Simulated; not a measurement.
# From PBEsol to G0W0: CF/CF (chair bilayer), part 2 of 2

Aim: the quasiparticle gap of CF/CF (chair bilayer), starting from PBEsol.

PBEsol, then G0W0 on it, plane waves, PAW. Known limits of the many-body steps: finite bands, screening cutoff and k mesh; no spin-orbit coupling in G0W0; screening cutoff under 40 eV in some runs.

So far. Step 2 (Relaxation): The program's warnings for this run: xc potential rough in thin density.

## (3) Bands along the symmetry lines

Levels along a band path and on the mesh show where this functional puts the band edges.

This step: DFT, PBEsol, plane waves, PAW; PAW set soft_1.

The cell differs from the one that the last finished run ended in (c 45.600 → 41.400 Å).

input.yaml reads:

```yaml
crystal:
  lattice:
    - [2.5775026077, 0.0, 0.0]
    - [-1.2887513039, 2.2321827366, 0.0]
    - [0.0, 0.0, 41.4]
  atoms:
    - { symbol: C, position: [0.3333333333, 0.6666666667, 0.4351202145] }
    - { symbol: C, position: [0.6666666667, 0.3333333333, 0.4232060469] }
    - { symbol: F, position: [0.3333333333, 0.6666666667, 0.4680480167] }
    - { symbol: F, position: [0.6666666667, 0.3333333333, 0.3902709276] }
    - { symbol: C, position: [0.0, 0.0, 0.5767939235] }
    - { symbol: C, position: [0.6666666667, 0.3333333333, 0.5648797489] }
    - { symbol: F, position: [0.0, 0.0, 0.6097290724] }
    - { symbol: F, position: [0.6666666667, 0.3333333333, 0.5319521638] }
  periodic: [true, true, false]
kpoints:
  mp_grid: { grid: [9, 9, 1] }
  band_path:
    path:
      - [0, 0, 0]
      - [0.5, 0, 0]
      - [0.3333333333333, 0.3333333333333, 0]
      - [0, 0, 0]
    npoints: 10
hamiltonian:
  xc: pbesol
  pseudopotentials: { kind: paw, paw: { folder: soft_1 }, xc_functional: pbe }
scf:
  occupations: { method: fermi_dirac, width: 0.02 }
  n_extra_bands: 6
output:
  eigenvalues: true
  forces: true
  stress: true
  write_density: true
  write_potential: true
  elf: true
  volumetric_format: npy
```

The run is started by

```console
dft run input.yaml --threads 4 --pin off --max-ram 17510MiB --backend cpu --events-out ev --progress --plain --runs-dir out
```

Numbers of over 12 decimals in the logs are rounded to 6 here.

Log:

```text
[...]
Crystal: 8 atoms, lattice volume = 238.193 Å³
Basis set: ecut = 420 eV, 4765 PW (Γ), exchange–correlation on 36×36×576 points (8 copies of the dense FFT grid, shifted against one another)
Bands: 28, of which v1, the nominal top of the filled ones, is band 22 counted from 1 (21 counted from 0)
Symmetry: 6 space group operations
[...]
k-points: 12 of 81 (time reversal used)
[...]
SCF iter   1: F=—  HF=-4186.014854 eV  |F-HF|=—  |Δ(HF+E_count)|=         —  Δρ=6.62e-2  dr2=4.53e0  ethr=3.10e-3  ⟨swp⟩=11.9  Hψ=2482  notcnv=0
[...]
SCF iter   9: F=-4184.552911 eV  HF=-4184.552911 eV  |F-HF|=1.19e-8  |Δ(HF+E_count)|=   3.69e-8  Δρ=3.34e-6  dr2=1.89e-8  ethr=2.27e-10  ⟨swp⟩=26.8  Hψ=3918  notcnv=0
SCF 1 converged in 9 iterations: F = -4184.552911 eV  dr2 = 1.89e-8
[...]
NSCF: frozen V_eff on 31 k-points
[...]
SCF converged after 9 iterations
Free energy (F): -4184.552911 eV
[...]
Internal energy: -4184.552911 eV  (E = F + TS)
E sigma→0 (E₀):  -4184.552911 eV
Fermi energy:    -6.080548 eV
[...]
--- Forces (eV/Å), atoms counted from 1 ---
  atom   1  C     -0.00000000    -0.00000000    -0.00945281
  atom   2  C      0.00000000     0.00000000    -0.01068524
  atom   3  F      0.00000000     0.00000000    -0.00383768
  atom   4  F     -0.00000000    -0.00000000    -0.01148486
  atom   5  C      0.00000000     0.00000000     0.01059542
  atom   6  C     -0.00000000    -0.00000000     0.00967471
  atom   7  F      0.00000000    -0.00000000     0.01140578
  atom   8  F      0.00000000     0.00000000     0.00380787
  max |Σ_I F_I| component: 2.32e-5 eV/Å
--- 2D stress c σ (N/m, compression-positive) ---
        1.091157      -0.000000       0.000000
       -0.000000       1.091157       0.000000
        0.000000       0.000000       0.000000
  P = ½ c Tr σ = 1.0912 N/m
--- Band table (eV; the first three rows and the last of 12) ---
  k-point 0: bands = [... 18 lower, -7.5772, -7.5772, -7.5695, -7.5695, -4.6158, -4.3304, -0.1573, -0.1476, ... 2 higher]
  k-point 1: bands = [... 18 lower, -8.3585, -8.3509, -7.8683, -7.8575, -3.9999, -3.7224, -0.0805 (-0.0807°), -0.0510 (-0.0514°), ... 2 higher]
  k-point 2: bands = [... 18 lower, -9.7981, -9.7661, -8.4017, -8.3840, -3.0751, -2.8991, 0.1567 (0.1567°), 0.2926 (0.2926°), ... 2 higher]
  k-point 11: bands = [... 18 lower, -11.3861, -11.3441, -10.7233, -10.7220, 1.3838, 1.4110, 1.4153, 1.4447, ... 2 higher]
  ° read free of the cell's end (the report's vacuum.weakly_bound_levels)
```

Wall time 4.6 s (4 threads of Arm Neoverse V2, shared host); peak memory 0.54 GiB.

The column dr2 measures how far the density is from self-consistency, as an energy; F and HF (Harris–Foulkes) agree once it is small.

This step gave:

- filled bands: 22
- gap: 2.954 eV
- valence top at: Γ
- conduction bottom at: Γ
- least direct gap: 2.954 eV
- cell height: 41.4 Å
- thickness between outer atoms: 9.086 Å
- ionisation potential (top face): 7.569 eV
- electron affinity (top face): 4.615 eV

Over mesh and path the gap is 2.954 eV, direct, at k = Γ. The program's warnings for this run: xc potential rough in thin density.

The electronic bands at the labelled points (eV, zero at the top of the highest nominally filled band):

| point | band 19 | band 20 | band 21 | band 22 | band 23 | band 24 | band 25 | band 26 |
| --- | --- | --- | --- | --- | --- | --- | --- | --- |
| Γ | -0.01 | -0.01 | 0.00 | 0.00 | 2.95 | 3.24 | 7.41 | 7.42 |
| halfway | -2.58 | -2.54 | -0.95 | -0.94 | 4.67 | 4.81 | 7.83 | 7.98 |
| M | -3.73 | -3.70 | -1.51 | -1.48 | 5.33 | 5.35 | 8.82 | 8.88 |
| halfway | -3.87 | -3.84 | -2.30 | -2.28 | 7.31 | 7.36 | 9.10 | 9.17 |
| K | -3.82 | -3.77 | -3.15 | -3.15 | 8.95 | 8.98 | 8.98 | 9.01 |
| halfway | -2.60 | -2.57 | -1.60 | -1.59 | 5.53 | 5.69 | 8.84 | 8.90 |
| Γ | -0.01 | -0.01 | 0.00 | 0.00 | 2.95 | 3.24 | 7.41 | 7.42 |

ELF in the ca plane at fractional y = 0.333, with atoms of C and F within 0.2 Å of it. It is the smooth field of the valence electrons, not physical close to the nuclei.

Values, 5 rows by 16 columns, each cell a mean:
```
0.00 0.00 0.00 0.00 0.00 0.01 0.39 0.76 0.52 0.50 0.14 0.06 0.45 0.71 0.55 0.42
0.00 0.00 0.00 0.00 0.00 0.01 0.46 0.66 0.38 0.32 0.02 0.01 0.52 0.65 0.31 0.30
0.00 0.00 0.00 0.00 0.00 0.01 0.38 0.75 0.52 0.51 0.18 0.08 0.43 0.70 0.56 0.42
0.00 0.00 0.00 0.00 0.00 0.00 0.08 0.24 0.35 0.49 0.55 0.29 0.10 0.22 0.43 0.42
0.00 0.00 0.00 0.00 0.00 0.00 0.09 0.26 0.35 0.49 0.55 0.29 0.11 0.24 0.44 0.42
```
Columns run along c (16.0 Å, from fractional 0.21 to 0.60 of the cell), rows up along a (2.6 Å). Atoms in or near the plane, at fractional coordinates: C at (0.42, 0.67), F at (0.39, 0.67), C at (0.56, 0.67), F at (0.53, 0.67).

Electrostatic potential energy in the ca plane at fractional y = 0.333, with atoms of C and F within 0.2 Å of it. With pseudopotentials it is smooth inside the atoms' cores, unlike the true potential.

Ten even steps from '0' (-56 eV) to '9' (0 eV), each cell a mean:
```
99999999999999999997567546889999999756754688
99999999999999999983124003789999998311410278
99999999999999999972002001789999998200300168
99999999999999999984235114789999999422520378
99999999999999999998678656889999999867865688
99999999999999999999998877788899999999887778
99999999999999999999999877788899999999987778
99999999999999999999998877789999999999887778
```
Columns run along c (16.0 Å, from fractional 0.21 to 0.60 of the cell; values clipped at the 3rd and 97th percentile), rows up along a (2.6 Å). Atoms in or near the plane, at fractional coordinates: C at (0.42, 0.67), F at (0.39, 0.67), C at (0.56, 0.67), F at (0.53, 0.67).

## (4) G0W0 on the 6×6×1 mesh

G0W0 replaces the xc potential by a self-energy built once from the orbitals of the start. Levels are corrected in the window of bands that the input names, at points of the mesh.

This step: G0W0 on PBEsol, plane waves, PAW; PAW set soft_1.

input.yaml, the sections that differ from step 3:

```yaml
kpoints:
  mp_grid: { grid: [6, 6, 1] }
scf:
  occupations: { method: fixed }
  convergence: { dr2_threshold: 1.0e-10 }
gw:
  n_empty_bands: 220
  ecut_chi: 55.0
  qp_bands: [v2, c2]
  qp_kpoints: band_edges
  screening: { model: contour_deformation }
# crystal, hamiltonian: as in step 3
# output: removed
```

Log:

```text
[...]
Crystal: 8 atoms, lattice volume = 238.193 Å³
Basis set: ecut = 420 eV, 4765 PW (Γ)
Bands: 30, of which v1, the nominal top of the filled ones, is band 22 counted from 1 (21 counted from 0)
Symmetry: 6 space group operations
[...]
k-points: 7 of 36 (time reversal used)
[...]
SCF iter   1: F=—  HF=-4186.006188 eV  |F-HF|=—  |Δ(HF+E_count)|=         —  Δρ=6.63e-2  dr2=4.54e0  ethr=3.10e-3  ⟨swp⟩=6.3  Hψ=1149  notcnv=0  defer=40
[...]
SCF iter  11: F=-4184.542923 eV  HF=-4184.542923 eV  |F-HF|=1.18e-11  |Δ(HF+E_count)|=  4.64e-11  Δρ=2.16e-7  dr2=7.30e-11  ethr=1.00e-12  ⟨swp⟩=20.0  Hψ=1378  notcnv=0
SCF 1 converged in 11 iterations: F = -4184.542923 eV  dr2 = 7.30e-11
[...]
G₀W₀ screening: q 1/7
[... further progress lines ...]
SCF converged after 11 iterations
Free energy (F): -4184.542923 eV
[...]
Internal energy: -4184.542923 eV  (E = F + TS)
E sigma→0 (E₀):  -4184.542923 eV
Fermi energy:    -7.568251 eV
[...]
--- Band table (eV; the first three rows and the last of 7) ---
  k-point 0: bands = [... 18 lower, -7.5759, -7.5759, -7.5683, -7.5683, -4.6154, -4.3300, -0.1938, -0.1849, ... 4 higher]
  k-point 1: bands = [... 18 lower, -9.0618, -9.0463, -8.1340, -8.1200, -3.5091, -3.2691, 0.0119 (0.0119°), 0.0893 (0.0893°), ... 4 higher]
  k-point 2: bands = [... 18 lower, -11.0713, -11.0103, -8.8267, -8.8020, -2.5181, -2.4592, 0.6434, 0.7877, ... 4 higher]
  k-point 6: bands = [... 18 lower, -11.3861, -11.3440, -10.7230, -10.7218, 1.3849, 1.4121, 1.4163, 1.4458, ... 4 higher]
  ° read free of the cell's end (the report's vacuum.weakly_bound_levels)
  °? not known for the slab's own: over its row's bound_up_to_ev there, or no deeper under its free states than its continued_xc_part_ev in size
--- G₀W₀: contour deformation, 6 samples at zero and on the imaginary axis and 2 off it, 36 q-points, 220 empty bands' worth ---
  eigenvalues of the whole cell's RPA ε∞ on this k-mesh (on a slab, of 1 + 4πα/V) = 1.1629, 1.6220, 1.6220; static W/v taken at q = 0 is 0.692204
  gw.qp_kpoints: band_edges: 4 of 7 stored k-points solved, in 1 pass; an edge of the gap read off the rows below is read off those points alone
    valence top: of the k-points left out ik 4 came nearest to being solved in a further pass, in band 22 (counted from 1, as in the quasiparticle table): it holds the edge there only if its correction is more favourable than any solved in that band by at least 1.594 eV; those differ by 0.648 eV
    conduction bottom: of the k-points left out ik 4 came nearest to being solved in a further pass, in band 23 (counted from 1, as in the quasiparticle table): it holds the edge there only if its correction is more favourable than any solved in that band by at least 2.572 eV; those differ by 0.148 eV
    ik  band        ε_KS         Σx   Σc(E_QP)       V_xc       Z   E_QP_lin       E_QP  E_QP is
     0    21     -7.5683   -25.6118     3.3426   -21.0445  0.8321    -8.8061    -8.7930  root
     0    22     -7.5683   -25.6118     3.3426   -21.0445  0.8321    -8.8061    -8.7930  root
     0    23     -4.6154   -11.0779    -3.5868   -16.7523  0.8513    -2.4851    -2.5278  root
     0    24     -4.3300   -11.5534    -3.6249   -17.3762  0.8480    -2.0798    -2.1321  root
     1    21     -8.1340   -26.8738     3.7699   -21.6362  0.8276    -9.6227    -9.6016  root
     1    22     -8.1200   -26.9258     3.7764   -21.6814  0.8276    -9.6091    -9.5881  root
     1    23     -3.5091   -11.4793    -3.7061   -17.4044  0.8464    -1.2350    -1.2900  root
     1    24     -3.2691   -11.7838    -3.7619   -17.8587  0.8436    -0.8897    -0.9561  root
     2    21     -8.8267   -28.5007     4.3503   -22.3758  0.8216   -10.6371   -10.6013  root
     2    22     -8.8020   -28.5760     4.3580   -22.4442  0.8217   -10.6113   -10.5757  root
     2    23     -2.5181   -10.3792    -3.9597   -16.5742  0.8435    -0.2242    -0.2828  root
     2    24     -2.4592   -10.3763    -3.9749   -16.6004  0.8430    -0.1496    -0.2100  root
     3    21     -9.0785   -28.9931     4.5438   -22.5745  0.8196   -10.9952   -10.9533  root
     3    22     -9.0494   -29.0755     4.5514   -22.6514  0.8196   -10.9638   -10.9222  root
     3    23     -2.2367    -8.8776    -4.1039   -15.1060  0.8456    -0.0619    -0.1122  root
     3    24     -2.2142    -8.8934    -4.1051   -15.1234  0.8454    -0.0387    -0.0893  root
```

Run time: 43 s. Hardware: 4 threads; peak memory 1.7 GiB.

This step gave:

```yaml
bands_summed: 242
plane_waves_in_the_screening_matrix: 249
q_points_in_the_mesh: 36
g0w0_gap_over_the_corrected_points: 6.265 eV
k_of_the_valence_top: 0, 0, 0
k_of_the_conduction_bottom: 0, 0, 0
starting_gap_on_the_mesh: 2.953 eV
z_at_the_valence_top: 0.8321
z_at_the_conduction_bottom: 0.8513
least_direct_g0w0_gap_over_the_corrected_points: 6.265 eV
```

Over 4 of 7 irreducible mesh points the G0W0 gap is 6.265 eV, direct, at k = Γ. The PBEsol gap of this run on the mesh is 2.953 eV. The two states that bound the G0W0 gap lie that far apart at the start, so the correction of the gap is 6.265 − 2.953 = +3.312 eV. The start of this run differs from the step before in mesh (9×9×1 and 6×6×1).

Labels follow the order of the start: v1 is the top filled band, c1 the lowest empty one; levels that stay degenerate share a row, the window can cut a multiplet, doubted levels are not marked in this list, bands outside the window were not corrected, and the list may be a part of the corrected levels. Levels before and after the correction, in eV, zero at the valence-band top of each column:

|  | conduction bottom | valence top |
| --- | --- | --- |
| Kohn-Sham | 2.95 | 0.00 |
| G0W0 | 6.27 | 0.00 |

|  | level | occupation | energy (eV) |
| --- | --- | --- | --- |
| Kohn-Sham | Γ v2-v1 | 2 | 0.000 |
| Kohn-Sham | Γ c1 | 0 | 2.953 |
| Kohn-Sham | Γ c2 | 0 | 3.238 |
| G0W0 | Γ v2-v1 | 2 | 0.000 |
| G0W0 | Γ c1 | 0 | 6.265 |
| G0W0 | Γ c2 | 0 | 6.661 |

The parts of the quasiparticle energy for the two states that bound the G0W0 gap, in eV on the run's own scale (QP = start + Σx + Σc − Vxc, with Σc at the quasiparticle energy):

| edge | k | band | start | Σx | Σc | Vxc | Z | QP |
| --- | --- | --- | --- | --- | --- | --- | --- | --- |
| valence top | Γ | 21 | −7.568 | −25.612 | 3.343 | −21.044 | 0.832 | −8.793 |
| conduction bottom | Γ | 23 | −4.615 | −11.078 | −3.587 | −16.752 | 0.851 | −2.528 |

## (5) The runs together

Each gap is the least one over the points named; times are wall times on shared hosts, not benchmarks. A G0W0 time includes the run's own self-consistent start. Rows marked * are further runs, not shown as steps, whose inputs differ from the G0W0 step on the same start in the columns given; solver thresholds can differ too.

| level | mesh | files, cutoff | bands summed, screening | points | gap (eV) | valence top | conduction bottom | least direct gap (eV) | time |
| --- | --- | --- | --- | --- | --- | --- | --- | --- | --- |
| PBEsol | 9×9×1 | soft_1 PAW, 420 eV | - | mesh and path | 2.954 | Γ | Γ | 2.954 | 4.6 s |
| G0W0@PBEsol* | 6×6×1 | soft_1 PAW, 420 eV | 110, 30 eV | 4 of 7 irreducible mesh points | 6.637 | Γ | Γ | 6.637 | 14 s |
| G0W0@PBEsol | 6×6×1 | soft_1 PAW, 420 eV | 242, 55 eV | 4 of 7 irreducible mesh points | 6.265 | Γ | Γ | 6.265 | 43 s |

## (6) Outcome

```yaml
pbesol_gap_over_mesh_and_path: 2.954 eV, direct, at k = Γ
g0w0_pbesol_gap_over_4_of_7_irreducible_mesh_points: 6.265 eV, direct, at k = Γ
gw_settings: 6×6×1 mesh, 220 empty bands, screening to 55 eV, PAW set soft_1 files
known_limits: finite bands, screening cutoff and k mesh; no spin-orbit coupling in G0W0; screening cutoff under 40 eV in some runs
```

What this shows: Over 4 of 7 irreducible mesh points the G0W0 gap is 6.265 eV, direct, at k = Γ. The PBEsol gap of this run on the mesh is 2.953 eV. The two states that bound the G0W0 gap lie that far apart at the start, so the correction of the gap is 6.265 − 2.953 = +3.312 eV. The valence state moves by −8.793 − (−7.568) = −1.225 eV and the conduction state by −2.528 − (−4.615) = +2.087 eV, on the run's own scale; with 110 bands the edge states move by −1.342 and +2.343 eV, so the split between the edges depends on the bands and cutoff. Both edges that PBEsol shows over mesh and path lie at k points where levels were corrected. Levels at other points were not corrected, so a lower G0W0 gap elsewhere in the zone is not ruled out. From 110 bands and 30 eV to 242 bands and 55 eV the gap moves by 6.265 − 6.637 = −0.372 eV; bands and screening cutoff rise together, so their parts are not told apart. Two runs can't test a law of convergence, so the limit is not known. The G0W0 runs are scalar-relativistic. No pair of G0W0 runs that differ in the mesh alone is shown (6×6×1 is a supercell whose nearest images lie 15 Å apart), so the error from the mesh is not known here. G0W0 is shown with one set of atomic data (soft_1 PAW), so the error from the files is not known here. A screening cutoff under 40 eV is crude: G0W0@PBEsol with 110 bands at 30 eV.

[Paths, hosts, dates, memory and timing lines, banners, echoed tables and standing remarks are left out of the program output.]

[Logs are printed without paths, hosts, clocks, repeated set-up lines and the standing remarks that a program may print on its own settings, such as how far it seeks lower states.]

[Runs of the session that timed out or met a known fault of the program may be left out.]

[Cells called generated may have been cut or substituted from an entry of the Crystallography Open Database or the Materials Project.]

[Hosts, paths, dates, database ids (printed as entryN), source tags and the programs' standing remarks are cut or masked in the printed files.]
